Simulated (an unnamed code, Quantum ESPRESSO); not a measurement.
# In chain with one P atom in line: ballistic transmission, part 2 of 4

Wanted: the transmission near the Fermi level and the conductance of this junction: In chain with one P atom in line.

Quantum ESPRESSO 7.5; plane-wave DFT, PBE, GBRV ultrasoft pseudopotentials; cross-check by the unnamed code with PAW datasets.

So far. Step 2 (SCF with pw.x): The run needed 30 iterations to bring the estimated error under 1e-07 Ry; the largest force on any atom, held or free, is 0.84 eV/Å.

### Step 3. Transmission with pwcond.x

Level of this step: transmission by pwcond, lead and junction from one cell; plane-wave DFT, PBE, GBRV ultrasoft pseudopotentials (Quantum ESPRESSO).

prefixt takes both regions from one run: the lead from 0 to bdl, the scattering region from bdl to bds (units of alat). ikind = 1 puts the same lead on both sides. The program's T_tot counts both spins in a run without spin; the tables below give T per spin.

File cond.in:

```
&inputcond
  outdir = './out'
  prefixt = 'scf'
  tran_file = 'cond.dat'
  bdl = 0.7866666667
  bds = 4.1954933333
  ikind = 1
  ewind = 4.0
  epsproj = 1e-05
  nz1 = 7
  energy0 = 2.0
  denergy = -0.1
/
1
  0.00000000 0.00000000 1.00000000
41
```

Launch:

```bash
> OMP_NUM_THREADS=1 mpirun -n 2 pwcond.x -in cond.in > cond.out
```

What it wrote:

```text
[banner, memory and clock lines left out]
Program PWCOND v.7.5 starts

          URL

     ./out/scf.save/

     IMPORTANT: XC functional enforced from input :
     Exchange-correlation= PBE
                           (   1   4   3   4   0   0   0)
     Any further DFT definition will be discarded
     Please, verify this is what you really want

     Check: negative core charge=   -0.000001

     negative rho (up, down):  6.010E-03 0.000E+00
     Reading collected, re-writing distributed wavefunctions

===== INPUT FILE containing all the regions =====

     GEOMETRY:

     lattice parameter (alat)  =      14.1729  a.u.
     the volume                =   11944.3749 (a.u.)^3
     the cross section         =     200.8724 (a.u.)^2
     l of the unit cell        =       4.1955 (alat)
     number of atoms/cell      =           11
     number of atomic types    =            2

     crystal axes: (cart. coord. in units of alat)
               a(1) = (  1.0000  0.0000  0.0000 )
               a(2) = (  0.0000  1.0000  0.0000 )
               a(3) = (  0.0000  0.0000  4.1955 )

   Cartesian axes

     site n.     atom                  positions (alat units)
          1        In     tau(  1)=(  0.5000  0.5000  4.1955  )
          2        In     tau(  2)=(  0.5000  0.5000  0.3933  )
          3        In     tau(  3)=(  0.5000  0.5000  0.7867  )
          4        In     tau(  4)=(  0.5000  0.5000  1.1800  )
          5        In     tau(  5)=(  0.5000  0.5000  1.5733  )
          6        P      tau(  6)=(  0.5000  0.5000  1.9011  )
          7        In     tau(  7)=(  0.5000  0.5000  2.2288  )
          8        In     tau(  8)=(  0.5000  0.5000  2.6222  )
          9        In     tau(  9)=(  0.5000  0.5000  3.0155  )
         10        In     tau( 10)=(  0.5000  0.5000  3.4088  )
         11        In     tau( 11)=(  0.5000  0.5000  3.8022  )

     nr1s                      =           54
     nr2s                      =           54
     nr3s                      =          225
     nr1sx                     =           54
     nr2sx                     =           54
     nr3sx                     =          225
     nr1                       =           60
     nr2                       =           60
     nr3                       =          250
     nr1x                      =           60
     nr2x                      =           60
     nr3x                      =          250

 _______________________________
  Radii of nonlocal spheres:

     type       ibeta     ang. mom.          radius (alat units)
       In         1         0                    0.1706
       In         2         0                    0.1706
       In         3         1                    0.1706
       In         4         1                    0.1706
       In         5         2                    0.1706
       In         6         2                    0.1706
       P          1         0                    0.1062
       P          2         0                    0.1062
       P          3         1                    0.1062
       P          4         1                    0.1062
       P          5         2                    0.1062
       P          6         2                    0.1062
----- General information -----

--- T calc. with identical leads (ikind=1) ---

     nrx                       =           54
     nry                       =           54
     nz1                       =            7

     energy0               =         2.0E+00
     denergy               =        -1.0E-01
     nenergy               =         41
     ecut2d                =         3.4E+01
     ewind                 =         4.0E+00
     epsproj               =         1.0E-05

     number of k_|| points=    1
                       cryst. coord.
        k(    1) = (   0.0000000   0.0000000), wk =   1.0000000
----- Information about left/right lead -----

     nocros                   =           18
     noins                    =           18
     norb                     =           54
     norbf                    =          180
     nrz                      =           42

      iorb      type   ibeta   ang. mom.   m       position (alat)
        1        1       1        0        1   taunew(   1)=(  0.5000  0.5000  0.0000)
        2        1       2        0        1   taunew(   2)=(  0.5000  0.5000  0.0000)
        3        1       3        1        1   taunew(   3)=(  0.5000  0.5000  0.0000)
        4        1       3        1        2   taunew(   4)=(  0.5000  0.5000  0.0000)
        5        1       3        1        3   taunew(   5)=(  0.5000  0.5000  0.0000)
        6        1       4        1        1   taunew(   6)=(  0.5000  0.5000  0.0000)
        7        1       4        1        2   taunew(   7)=(  0.5000  0.5000  0.0000)
        8        1       4        1        3   taunew(   8)=(  0.5000  0.5000  0.0000)
        9        1       5        2        1   taunew(   9)=(  0.5000  0.5000  0.0000)
       10        1       5        2        2   taunew(  10)=(  0.5000  0.5000  0.0000)
       11        1       5        2        3   taunew(  11)=(  0.5000  0.5000  0.0000)
       12        1       5        2        4   taunew(  12)=(  0.5000  0.5000  0.0000)
       13        1       5        2        5   taunew(  13)=(  0.5000  0.5000  0.0000)
       14        1       6        2        1   taunew(  14)=(  0.5000  0.5000  0.0000)
       15        1       6        2        2   taunew(  15)=(  0.5000  0.5000  0.0000)
       16        1       6        2        3   taunew(  16)=(  0.5000  0.5000  0.0000)
       17        1       6        2        4   taunew(  17)=(  0.5000  0.5000  0.0000)
       18        1       6        2        5   taunew(  18)=(  0.5000  0.5000  0.0000)
       19        1       1        0        1   taunew(  19)=(  0.5000  0.5000  0.3933)
       20        1       2        0        1   taunew(  20)=(  0.5000  0.5000  0.3933)
       21        1       3        1        1   taunew(  21)=(  0.5000  0.5000  0.3933)
       22        1       3        1        2   taunew(  22)=(  0.5000  0.5000  0.3933)
       23        1       3        1        3   taunew(  23)=(  0.5000  0.5000  0.3933)
       24        1       4        1        1   taunew(  24)=(  0.5000  0.5000  0.3933)
       25        1       4        1        2   taunew(  25)=(  0.5000  0.5000  0.3933)
       26        1       4        1        3   taunew(  26)=(  0.5000  0.5000  0.3933)
       27        1       5        2        1   taunew(  27)=(  0.5000  0.5000  0.3933)
       28        1       5        2        2   taunew(  28)=(  0.5000  0.5000  0.3933)
       29        1       5        2        3   taunew(  29)=(  0.5000  0.5000  0.3933)
[...]
160        1       6        2        3   taunew( 160)=(  0.5000  0.5000  3.0155)
      161        1       6        2        4   taunew( 161)=(  0.5000  0.5000  3.0155)
      162        1       6        2        5   taunew( 162)=(  0.5000  0.5000  3.0155)
      163        1       1        0        1   taunew( 163)=(  0.5000  0.5000  3.4088)
      164        1       2        0        1   taunew( 164)=(  0.5000  0.5000  3.4088)
      165        1       3        1        1   taunew( 165)=(  0.5000  0.5000  3.4088)
      166        1       3        1        2   taunew( 166)=(  0.5000  0.5000  3.4088)
      167        1       3        1        3   taunew( 167)=(  0.5000  0.5000  3.4088)
      168        1       4        1        1   taunew( 168)=(  0.5000  0.5000  3.4088)
      169        1       4        1        2   taunew( 169)=(  0.5000  0.5000  3.4088)
      170        1       4        1        3   taunew( 170)=(  0.5000  0.5000  3.4088)
      171        1       5        2        1   taunew( 171)=(  0.5000  0.5000  3.4088)
      172        1       5        2        2   taunew( 172)=(  0.5000  0.5000  3.4088)
      173        1       5        2        3   taunew( 173)=(  0.5000  0.5000  3.4088)
      174        1       5        2        4   taunew( 174)=(  0.5000  0.5000  3.4088)
      175        1       5        2        5   taunew( 175)=(  0.5000  0.5000  3.4088)
      176        1       6        2        1   taunew( 176)=(  0.5000  0.5000  3.4088)
      177        1       6        2        2   taunew( 177)=(  0.5000  0.5000  3.4088)
      178        1       6        2        3   taunew( 178)=(  0.5000  0.5000  3.4088)
      179        1       6        2        4   taunew( 179)=(  0.5000  0.5000  3.4088)
      180        1       6        2        5   taunew( 180)=(  0.5000  0.5000  3.4088)
 ngper, shell number =          545          70
 ngper, n2d =          545         182
---  E-Ef =    2.0000000  k =    0.0000000   0.0000000
---  ie =          1  ik =          1
 Nchannels of the left tip =            3
 Right moving states:
   k1(2pi/a)   k2(2pi/a)   E-Ef (eV)
   0.3138678   0.0000043   2.0000000
  -0.3166711   0.0000020   2.0000000
  -0.3166711   0.0000020   2.0000000
 Left moving states:
   k1(2pi/a)   k2(2pi/a)   E-Ef (eV)
  -0.3138678   0.0000043   2.0000000
   0.3166711   0.0000020   2.0000000
   0.3166711   0.0000020   2.0000000

 to transmit
 Band j to band i transmissions and reflections:
    j         i     |T_ij|^2    |R_ij|^2

    1 -->     1     0.81447     0.18553
    1 -->     2     0.00000     0.00000
    1 -->     3     0.00000     0.00000
   Total T_j, R_j =    0.81447  0.18553

    2 -->     1     0.00000     0.00000
    2 -->     2     0.81792     0.04524
    2 -->     3     0.00000     0.13685
   Total T_j, R_j =    0.81792  0.18208

    3 -->     1     0.00000     0.00000
    3 -->     2     0.00000     0.13685
    3 -->     3     0.81792     0.04524
   Total T_j, R_j =    0.81792  0.18208

E-Ef(ev), T(x2 spins) =    2.0000000   4.9006037
---  E-Ef =    1.9000000  k =    0.0000000   0.0000000
---  ie =          2  ik =          1
 Nchannels of the left tip =            3
 Right moving states:
   k1(2pi/a)   k2(2pi/a)   E-Ef (eV)
   0.3060105   0.0000043   1.9000000
  -0.3345733   0.0000020   1.9000000
  -0.3345733   0.0000020   1.9000000
 Left moving states:
   k1(2pi/a)   k2(2pi/a)   E-Ef (eV)
  -0.3060105   0.0000043   1.9000000
   0.3345733   0.0000020   1.9000000
   0.3345733   0.0000020   1.9000000

 to transmit
 Band j to band i transmissions and reflections:
    j         i     |T_ij|^2    |R_ij|^2

    1 -->     1     0.81266     0.18734
    1 -->     2     0.00000     0.00000
    1 -->     3     0.00000     0.00000
   Total T_j, R_j =    0.81266  0.18734

    2 -->     1     0.00000     0.00000
    2 -->     2     0.76403     0.05258
    2 -->     3     0.00000     0.18339
   Total T_j, R_j =    0.76403  0.23597

    3 -->     1     0.00000     0.00000
    3 -->     2     0.00000     0.18339
    3 -->     3     0.76403     0.05258
   Total T_j, R_j =    0.76403  0.23597

E-Ef(ev), T(x2 spins) =    1.9000000   4.6814629
---  E-Ef =    1.8000000  k =    0.0000000   0.0000000
---  ie =          3  ik =          1
 Nchannels of the left tip =            3
 Right moving states:
   k1(2pi/a)   k2(2pi/a)   E-Ef (eV)
   0.2981126   0.0000043   1.8000000
  -0.3527130   0.0000020   1.8000000
  -0.3527130   0.0000020   1.8000000
 Left moving states:
   k1(2pi/a)   k2(2pi/a)   E-Ef (eV)
  -0.2981126   0.0000043   1.8000000
   0.3527130   0.0000020   1.8000000
   0.3527130   0.0000020   1.8000000

 to transmit
 Band j to band i transmissions and reflections:
    j         i     |T_ij|^2    |R_ij|^2

    1 -->     1     0.81101     0.18899
    1 -->     2     0.00000     0.00000
    1 -->     3     0.00000     0.00000
   Total T_j, R_j =    0.81101  0.18899

    2 -->     1     0.00000     0.00000
    2 -->     2     0.70799     0.05903
    2 -->     3     0.00000     0.23298
   Total T_j, R_j =    0.70799  0.29201

    3 -->     1     0.00000     0.00000
    3 -->     2     0.00000     0.23298
    3 -->     3     0.70799     0.05903
   Total T_j, R_j =    0.70799  0.29201

E-Ef(ev), T(x2 spins) =    1.8000000   4.4539755
[... further energies and points left out ...]
---  E-Ef =   -1.8000000  k =    0.0000000   0.0000000
---  ie =         39  ik =          1
 Nchannels of the left tip =            0
 Right moving states:
   k1(2pi/a)   k2(2pi/a)   E-Ef (eV)
 Left moving states:
   k1(2pi/a)   k2(2pi/a)   E-Ef (eV)

 to transmit
          E-Ef(ev), T =   -1.8000000   0.0000000
---  E-Ef =   -1.9000000  k =    0.0000000   0.0000000
---  ie =         40  ik =          1
 Nchannels of the left tip =            0
 Right moving states:
   k1(2pi/a)   k2(2pi/a)   E-Ef (eV)
 Left moving states:
   k1(2pi/a)   k2(2pi/a)   E-Ef (eV)

 to transmit
          E-Ef(ev), T =   -1.9000000   0.0000000
---  E-Ef =   -2.0000000  k =    0.0000000   0.0000000
---  ie =         41  ik =          1
 Nchannels of the left tip =            1
 Right moving states:
   k1(2pi/a)   k2(2pi/a)   E-Ef (eV)
  -0.0109844   0.0000039  -2.0000000
 Left moving states:
   k1(2pi/a)   k2(2pi/a)   E-Ef (eV)
   0.0109844   0.0000039  -2.0000000

 to transmit
 Band j to band i transmissions and reflections:
    j         i     |T_ij|^2    |R_ij|^2

    1 -->     1     0.97214     0.02786
   Total T_j, R_j =    0.97214  0.02786

E-Ef(ev), T(x2 spins) =   -2.0000000   1.9442712
   T_tot     2.00000      0.49006E+01
   T_tot     1.90000      0.46815E+01
   T_tot     1.80000      0.44540E+01
   T_tot     1.70000      0.42289E+01
   T_tot     1.60000      0.40156E+01
   T_tot     1.50000      0.38210E+01
   T_tot     1.40000      0.36491E+01
   T_tot     1.30000      0.35004E+01
   T_tot     1.20000      0.33747E+01
   T_tot     1.10000      0.32745E+01
   T_tot     1.00000      0.29788E+01
   T_tot     0.90000      0.29307E+01
   T_tot     0.80000      0.28121E+01
   T_tot     0.70000      0.26888E+01
   T_tot     0.60000      0.25807E+01
   T_tot     0.50000      0.25047E+01
   T_tot     0.40000      0.24753E+01
   T_tot     0.30000      0.25069E+01
   T_tot     0.20000      0.26113E+01
   T_tot     0.10000      0.27714E+01
   T_tot    -0.00000      0.29043E+01
   T_tot    -0.10000      0.30096E+01
   T_tot    -0.20000      0.15057E+01
   T_tot    -0.30000      0.14861E+01
   T_tot    -0.40000      0.14622E+01
   T_tot    -0.50000      0.14326E+01
   T_tot    -0.60000      0.13952E+01
   T_tot    -0.70000      0.13468E+01
   T_tot    -0.80000      0.12820E+01
   T_tot    -0.90000      0.11907E+01
   T_tot    -1.00000      0.10521E+01
   T_tot    -1.10000      0.81494E+00
   T_tot    -1.20000      0.31190E+00
   T_tot    -1.30000      0.00000E+00
   T_tot    -1.40000      0.00000E+00
   T_tot    -1.50000      0.00000E+00
   T_tot    -1.60000      0.00000E+00
   T_tot    -1.70000      0.00000E+00
   T_tot    -1.80000      0.00000E+00
   T_tot    -1.90000      0.00000E+00
   T_tot    -2.00000      0.19443E+01

Note: The following floating-point exceptions are signalling: IEEE_UNDERFLOW_FLAG
Note: The following floating-point exceptions are signalling: IEEE_UNDERFLOW_FLAG
```

This step gave:

```
lead channels at the Fermi level, one spin : 3
transmission at the Fermi level, one spin  : 1.452
conductance                                : 1.452 G₀
```

Per spin. The open channels by energy, zero at the Fermi level:

| energy (eV) | open channels |
| --- | --- |
| -2.00 | 1 |
| -1.80 | 0 |
| -1.60 | 0 |
| -1.40 | 0 |
| -1.20 | 1 |
| -1.00 | 1 |
| -0.90 | 1 |
| -0.70 | 1 |
| -0.50 | 1 |
| -0.30 | 1 |
| -0.10 | 3 |
| 0.00 | 3 |
| 0.10 | 3 |
| 0.30 | 3 |
| 0.50 | 3 |
| 0.70 | 3 |
| 0.90 | 3 |
| 1.00 | 3 |
| 1.20 | 3 |
| 1.40 | 3 |
| 1.60 | 3 |
| 1.80 | 3 |
| 2.00 | 3 |

Per spin. Transmission against energy, zero at the Fermi level:

| energy (eV) | transmission |
| --- | --- |
| -2.00 | 0.972 |
| -1.90 | 0 |
| -1.70 | 0 |
| -1.60 | 0 |
| -1.40 | 0 |
| -1.30 | 0 |
| -1.20 | 0.156 |
| -1.00 | 0.526 |
| -0.90 | 0.595 |
| -0.80 | 0.641 |
| -0.60 | 0.698 |
| -0.50 | 0.716 |
| -0.30 | 0.743 |
| -0.20 | 0.753 |
| -0.10 | 1.50 |
| 0.00 | 1.45 |
| 0.10 | 1.39 |
| 0.20 | 1.31 |
| 0.30 | 1.25 |
| 0.50 | 1.25 |
| 0.60 | 1.29 |
| 0.80 | 1.41 |
| 0.90 | 1.47 |
| 1.00 | 1.49 |
| 1.20 | 1.69 |
| 1.30 | 1.75 |
| 1.40 | 1.82 |
| 1.60 | 2.01 |
| 1.70 | 2.11 |
| 1.90 | 2.34 |
| 2.00 | 2.45 |

At no point does T exceed the number of channels.

[end of part 2 of 4]

[Logs are printed without paths, hosts, clocks, repeated set-up lines and the standing remarks that a program may print on its own settings, such as how far it seeks lower states.]

[Hosts, paths, dates, database ids (printed as entryN), source tags and the programs' standing remarks are cut or masked in the printed files.]

[Maps of the electrostatic potential energy from the unnamed code leave out the sawtooth potential of an applied field or a dipole correction, so their vacuum need not be flat; planar profiles and work functions include it.]
